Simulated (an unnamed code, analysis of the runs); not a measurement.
# Scatterers in a linear C chain, part 3 of 3

Aim: how strongly do single defects scatter electrons in this chain?

unnamed code; DFT LDA, plane waves, PAW; relaxation of a chain's period (the session's first sound run).

So far, conductance of the junction (G₀): step 4 (transmission, 16 atoms, spin none, defect one atom moved sideways, not relaxed) 1.99; step 7 (transmission between the leads, 16 atoms, spin collinear, defect two C replaced …) 0.402.

**10. The open system, 17 atoms, spin none, defect S placed at the side, bridge site**

This step: DFT LDA, plane waves, PAW; transmission of a junction in a chain (unnamed code).

The transmission is computed for this geometry, without spin, unlike the transmission run before.

Contents of input.yaml:

```yaml
crystal:
  lattice:
    - [7.5, 0.0, 0.0]
    - [0.0, 7.5, 0.0]
    - [0.0, 0.0, 20.4067574274]
  atoms:
    - { symbol: C, position: [0.5, 0.5, 0.0] }
    - { symbol: C, position: [0.5, 0.5, 0.0625] }
    - { symbol: C, position: [0.5, 0.5, 0.125] }
    - { symbol: C, position: [0.5, 0.5, 0.1875] }
    - { symbol: C, position: [0.5, 0.504253434, 0.250609155] }
    - { symbol: C, position: [0.5, 0.5123755771, 0.3129838911] }
    - { symbol: C, position: [0.5, 0.5304660974, 0.3759920557] }
    - { symbol: C, position: [0.5, 0.5538162819, 0.4375539225] }
    - { symbol: C, position: [0.5, 0.6163842848, 0.4978140087] }
    - { symbol: C, position: [0.5, 0.6151626483, 0.5655921674] }
    - { symbol: C, position: [0.5, 0.5509384338, 0.6255756715] }
    - { symbol: C, position: [0.5, 0.5261479697, 0.6870980187] }
    - { symbol: C, position: [0.5, 0.5074024236, 0.7500350916] }
    - { symbol: C, position: [0.5, 0.5, 0.8125] }
    - { symbol: C, position: [0.5, 0.5, 0.875] }
    - { symbol: C, position: [0.5, 0.5, 0.9375] }
    - { symbol: S, position: [0.5, 0.837992209, 0.5321090992] }
kpoints:
  mp_grid: { grid: [1, 1, 6] }
scf:
  occupations: { method: fermi_dirac, width: 0.05 }
hamiltonian:
  xc: lda
output:
  transmission:
    e_range: [-2, 2]
    de: 0.035
    kmesh: [1, 1]
    reduced_basis: true
    leads: [[15, 0]]
  dos: { projected: true, e_range: [-4, 3] }
  write_potential: true
  write_density: true
  volumetric_format: npy
```

The run is started by

```
dft run input.yaml --threads 4 --pin off --max-ram 8192MiB --backend cpu --events-out ev --progress --plain --runs-dir out
```

Wall time 23 s (4 threads of Intel Xeon Platinum 8488C (Sapphire Rapids), shared host); peak memory 1.3 GiB.

This step gave:

| Item | Value |
| --- | --- |
| energy at zero smearing | -4736.7207 eV |
| transmission at the energy nearest the Fermi level, one spin | 0.7822 |
| step of the lead's Hamiltonian | 6.9 meV |
| conductance of the junction | 0.7837 G₀ |

Transmission, one spin against energy, zero at the Fermi level:

energy (eV), transmission, one spin and a bar:
```
    -2.00       0.56 #############
    -1.90       0.53 ############
    -1.79       0.49 ###########
    -1.69       0.45 ##########
    -1.58       0.40 #########
    -1.48       0.35 ########
    -1.37       0.29 ######
    -1.23       0.20 ####
    -1.12       0.14 ##
    -1.02       0.09 #
    -0.92       0.06 
    -0.81       0.07 
    -0.70       0.12 ##
    -0.60       0.21 ####
    -0.49       0.32 #######
    -0.39       0.45 ##########
    -0.28       0.56 #############
    -0.18       0.66 ################
    -0.07       0.74 ##################
    -0.01       0.78 ###################
     0.07       0.82 ####################
     0.17       0.87 ######################
     0.28       0.90 #######################
     0.38       0.93 #######################
     0.48       0.96 ########################
     0.59       0.98 #########################
     0.69       1.00 #########################
     0.80       1.01 #########################
     0.91       1.03 ##########################
     1.01       1.04 ##########################
     1.11       1.05 ###########################
     1.22       1.06 ###########################
     1.36       1.08 ###########################
     1.47       1.10 ############################
     1.57       1.11 ############################
     1.68       1.13 ############################
     1.78       1.14 #############################
     1.89       1.16 #############################
     1.99       1.18 ##############################
```

The open channels of the lead, one spin stays at 2 for energy from -2 to 1.99 eV.

Projected DOS an atom over height of the atomic layer and energy from the Fermi level.  broadened by a Gaussian of 0.15 eV, since few k-points sample the long cell.

Ten even steps from '_' (0.02 states/eV) to '@' (1.12 states/eV), each cell a mean:
```
__________________________________
__________________________________
..................................
::::::--..--..--..==..==..--..--::
::::::::..::..--..++..--..--..::::
__________________..______________
________________..::..____________
............::..::@@::..::........
::::::--..==..==..@@..==..==..--::
......::__--__--__==__--__--__::..
....__::__::__::__@@__::__::__::__
....__::__::__....++..::__::__::__
....::__::__..::__::__::..__::__::
::::++__++..::++__**__==::..++__++
....--__--....--__==__--....--__--
____::__....__::__..__::__....__::
::::__::::__--::__::__::--__::::__
++==__++==__**--__++__--**__==++__
::::__::::__::::__..__::::__::::__
......::....::..__..__..::....::::
....**==__==**....==..::##==__==**
....==--__::==::..::..::++::__--==
```
Columns: height of the atomic layer (Å) from 0 to 19.1 (not evenly spaced); rows upwards: energy from the Fermi level (eV) from -3.98 to 1.47.

The conductance is 0.784 G₀, with 2 channels a spin open in the lead. The lead's Hamiltonian steps by 6.9 meV, which the program lets pass, though it counts in the error estimate.

**11. Landauer integrals, 17 atoms**

This step: Landauer integrals over the computed T(E), interpolated linearly between its energies (analysis of the runs above).

Numbers from this step:

```
conductance at 300 K, interpolated from T(E) : 0.7835 G₀
thermopower at 300 K                         : -5.450 μV/K
Lorenz number over L0                        : 0.9925
```

T(E) held rigid; rough near sharp steps of T(E). Table of conductance at 300 K by shift of the leads' level:

| shift of the leads' level (eV) | conductance at 300 K (G₀) |
| --- | --- |
| -1.65 | 0.431 |
| -1.55 | 0.384 |
| -1.45 | 0.332 |
| -1.40 | 0.305 |
| -1.30 | 0.246 |
| -1.20 | 0.187 |
| -1.10 | 0.130 |
| -1.05 | 0.106 |
| -0.95 | 0.0711 |
| -0.85 | 0.0645 |
| -0.75 | 0.0951 |
| -0.65 | 0.164 |
| -0.60 | 0.211 |
| -0.50 | 0.319 |
| -0.40 | 0.434 |
| -0.30 | 0.543 |
| -0.20 | 0.639 |
| -0.15 | 0.681 |
| -0.05 | 0.753 |
| 0.05 | 0.811 |
| 0.15 | 0.858 |
| 0.20 | 0.878 |
| 0.30 | 0.911 |
| 0.40 | 0.939 |
| 0.50 | 0.961 |
| 0.60 | 0.981 |
| 0.65 | 0.989 |
| 0.75 | 1.00 |
| 0.85 | 1.02 |
| 0.95 | 1.03 |
| 1.05 | 1.04 |
| 1.10 | 1.05 |
| 1.20 | 1.06 |
| 1.30 | 1.07 |
| 1.40 | 1.09 |
| 1.45 | 1.09 |
| 1.55 | 1.11 |
| 1.65 | 1.12 |

T(E) held rigid; rough near sharp steps of T(E). Table of thermopower at 300 K by shift of the leads' level:

shift of the leads' level (eV), thermopower at 300 K (μV/K) and a bar from the least value:
```
     -1.6        8.4 ####################
     -1.4       13.6 ######################
     -1.2       23.1 ###########################
     -1.0       29.8 ##############################
     -0.8      -29.9 ##
     -0.6      -34.3 
     -0.4      -19.1 #######
     -0.2      -10.1 ###########
      0.0       -5.5 ##############
      0.2       -3.1 ###############
      0.4       -1.9 ###############
      0.6       -1.3 ###############
      0.8       -1.0 ################
      1.0       -0.9 ################
      1.2       -0.8 ################
      1.4       -0.9 ################
      1.6       -1.0 ################
```

The two levels move by half the bias each and T(E) is held rigid. Table of current from the zero-bias T(E) by bias:

| bias (V) | current from the zero-bias T(E) (μA) |
| --- | --- |
| 0.000 | 0 |
| 0.100 | 6.07 |
| 0.200 | 12.1 |
| 0.300 | 18.1 |
| 0.400 | 24.0 |
| 0.500 | 29.8 |
| 0.600 | 35.5 |
| 0.700 | 41.1 |
| 0.800 | 46.5 |
| 0.900 | 51.7 |
| 1.000 | 56.8 |
| 1.100 | 61.7 |
| 1.200 | 66.3 |
| 1.300 | 70.9 |
| 1.400 | 75.3 |
| 1.500 | 79.6 |
| 1.600 | 83.8 |
| 1.700 | 88.0 |
| 1.800 | 92.2 |
| 1.900 | 96.5 |
| 2.000 | 101 |

The thermopower is -5.45 μV/K. The Lorenz ratio is 0.99, where the Wiedemann-Franz law gives 1. Moving the level by up to 0.1 eV either way gives -7.4 to -4.1 μV/K.

**12. A varied input**

This step: DFT LDA, plane waves, PAW; transmission of a junction in a chain; changed: scf.occupations.method = "gaussian", scf.occupations.width = 0.025, scf.mixing.preconditioner = "none" (unnamed code).

System of this step: linear C chain, one atom moved sideways, not relaxed. The cell holds 16 atoms: 16 C. Its edges and angles: a = 7.500 Å, b = 7.500 Å, c = 20.407 Å, α = 90.0°, β = 90.0°, γ = 90.0°. Regions: held atoms, 8 atoms (8 C); free atoms, 8 atoms (8 C). Vacuum lies along a and b. The structure's axis is c.

The atoms of the transmission run (one atom moved sideways, not relaxed) are kept and the input is varied, to see whether the result depends on it. The ELF is not written this time.

input.yaml, the sections that differ from step 10:

```yaml
crystal:
  lattice:
    - [7.5, 0.0, 0.0]
    - [0.0, 7.5, 0.0]
    - [0.0, 0.0, 20.4067574274]
  atoms:
    - { symbol: C, position: [0.5, 0.5, 0.0] }
    - { symbol: C, position: [0.5, 0.5, 0.0625] }
    - { symbol: C, position: [0.5, 0.5, 0.125] }
    - { symbol: C, position: [0.5, 0.5, 0.1875] }
    - { symbol: C, position: [0.5, 0.5, 0.25] }
    - { symbol: C, position: [0.5, 0.5, 0.3125] }
    - { symbol: C, position: [0.5, 0.5, 0.375] }
    - { symbol: C, position: [0.5, 0.5, 0.4375] }
    - { symbol: C, position: [0.553333333, 0.5, 0.5] }
    - { symbol: C, position: [0.5, 0.5, 0.5625] }
    - { symbol: C, position: [0.5, 0.5, 0.625] }
    - { symbol: C, position: [0.5, 0.5, 0.6875] }
    - { symbol: C, position: [0.5, 0.5, 0.75] }
    - { symbol: C, position: [0.5, 0.5, 0.8125] }
    - { symbol: C, position: [0.5, 0.5, 0.875] }
    - { symbol: C, position: [0.5, 0.5, 0.9375] }
scf:
  occupations: { method: gaussian, width: 0.025 }
  mixing: { preconditioner: none }
# kpoints, hamiltonian, output: as in step 10
```

The job ended after 17 s (4 threads; peak memory 1.2 GiB; 53 s of CPU time).

Numbers from this step:

```
energy at zero smearing                                      : -3867.8456 eV
transmission at the energy nearest the Fermi level, one spin : 1.990
step of the lead's Hamiltonian                               : 4.1 meV
conductance of the junction                                  : 1.990 G₀
```

Transmission, one spin against energy, zero at the Fermi level:

| energy (eV) | transmission, one spin |
| --- | --- |
| -2.00 | 1.99 |
| -1.90 | 1.99 |
| -1.79 | 1.99 |
| -1.69 | 1.99 |
| -1.58 | 1.99 |
| -1.48 | 1.99 |
| -1.37 | 1.99 |
| -1.23 | 1.99 |
| -1.12 | 1.99 |
| -1.02 | 1.99 |
| -0.92 | 1.99 |
| -0.81 | 1.99 |
| -0.70 | 1.99 |
| -0.60 | 1.99 |
| -0.49 | 1.99 |
| -0.39 | 1.99 |
| -0.28 | 1.99 |
| -0.18 | 1.99 |
| -0.07 | 1.99 |
| -0.01 | 1.99 |
| 0.07 | 1.99 |
| 0.17 | 1.99 |
| 0.28 | 1.99 |
| 0.38 | 1.98 |
| 0.48 | 1.98 |
| 0.59 | 1.98 |
| 0.69 | 1.98 |
| 0.80 | 1.98 |
| 0.91 | 1.97 |
| 1.01 | 1.97 |
| 1.11 | 1.97 |
| 1.22 | 1.96 |
| 1.36 | 1.96 |
| 1.47 | 1.95 |
| 1.57 | 1.95 |
| 1.68 | 1.94 |
| 1.78 | 1.94 |
| 1.89 | 1.93 |
| 1.99 | 1.93 |

The open channels of the lead, one spin stays at 2 for energy from -2 to 1.99 eV.

It took 17 s against 17 s for the run it varies, and the conductance is 1.99 G₀ against 1.99 G₀.

Side by side:

| quantity | this run | the run it varies | difference |
| --- | --- | --- | --- |
| transmission at the energy nearest the Fermi level, one spin | 1.9896 | 1.9895 | 1.3e-4 |
| conductance of the junction (G₀) | 1.9896 | 1.9895 | 7.3e-5 |

**13. Outcome**

| Quantity | Value |
| --- | --- |
| conductance of the perfect wire | 2.00 G₀ |
| conductance, one atom moved sideways, not relaxed | 1.99 G₀ |
| thermopower, one atom moved sideways, not relaxed | 0.0320 μV/K |
| conductance, two C replaced by Ni, 2 periods apart | 0.402 G₀ |
| thermopower, two C replaced by Ni, 2 periods apart | -0.463 μV/K |
| conductance, S placed at the side, bridge site | 0.784 G₀ |
| thermopower, S placed at the side, bridge site | -5.45 μV/K |

The lowest conductance comes with two C replaced by Ni, 2 periods apart (0.402 G₀) and the highest with one atom moved sideways, not relaxed (1.99 G₀). With one atom moved sideways, not relaxed, 99 % of the conductance of that run's own lead (2.00 G₀) is left, so it scatters little at the Fermi level. With two C replaced by Ni, 2 periods apart, 20 % of the conductance of that run's own lead (2.00 G₀) is left, so it blocks most of the current. With S placed at the side, bridge site, 39 % of the conductance of that run's own lead (2.00 G₀) is left. Transport is coherent and elastic here: the atoms are frozen, so scattering by vibrations plays no part. With S placed at the side, bridge site several atoms of the wire itself moved far in the relaxation, so the changed stretch between the held leads may scatter as well as the defect. Adsorbates are named by the site where they were placed; the distances after each relaxation show where they ended. The free region is short: held atoms still bear up to 1.4 eV/Å after a relaxation, and in that cell it isn't centred on the defect. No search over magnetic orders was made; another may lie lower. In 1 run the program finds the step of the lead's Hamiltonian too large, so longer leads may change the transmission. The adsorbed S moved by 0.9 Å in the relaxation, so the site named is where it was put. The program marked the mesh across the current as unconverged: one point across may be too few, as where atoms come near their images or a face has no vacuum. The lead's cell of one atom keeps the chain straight and evenly spaced; a zigzag or dimerised form may lie lower.

[Logs are printed without paths, hosts, clocks, repeated set-up lines and the standing remarks that a program may print on its own settings, such as how far it seeks lower states.]

[Hosts, paths, dates, database ids (printed as entryN), source tags and the programs' standing remarks are cut or masked in the printed files.]
